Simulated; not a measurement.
Records of electronic-structure calculations.

```json
{"subject": "NaNF6 (built on the sites of a database entry of NaSbF6): relaxing the cell for a phonon run", "lattice_ang": [[0.0, 3.8883, 3.8883], [3.8883, 0.0, 3.8883], [3.8883, 3.8883, 0.0]], "atoms": [["Na", 0.5, 0.5, 0.5], ["N", 0.0, 0.0, 0.0], ["F", 0.8001, 0.1999, 0.1999], ["F", 0.1999, 0.8001, 0.1999], ["F", 0.1999, 0.8001, 0.8001], ["F", 0.8001, 0.1999, 0.8001], ["F", 0.1999, 0.1999, 0.8001], ["F", 0.8001, 0.8001, 0.1999]], "method": "DFT PBEsol, scalar-relativistic, plane waves, PAW", "program": "unnamed code", "settings_of_one_run": "cutoff 420 eV, 6×6×6 k-mesh, fixed occupations", "cost": "4 runs, 13 s in all on 8 threads of Arm Neoverse V2, shared host (the runs of this entry)", "notes": "The structure was built from a prototype and need not be the compound’s stable phase. The starting cell was built on a prototype and not taken from a measurement, so the phase need not exist.", "results": {"space_group_after_relaxation_within_0p01_a": "Fm-3m", "lattice_constant_a": "7.777 Å", "lattice_constant_b": "7.777 Å", "lattice_constant_c": "7.777 Å", "volume_per_atom": "14.7 Å³", "gap_on_the_k_mesh": "1.88 eV"}}
```

[Logs are printed without paths, hosts, clocks, repeated set-up lines and the standing remarks that a program may print on its own settings, such as how far it seeks lower states.]

[Hosts, paths, dates, database ids (printed as entryN), source tags and the programs' standing remarks are cut or masked in the printed files.]
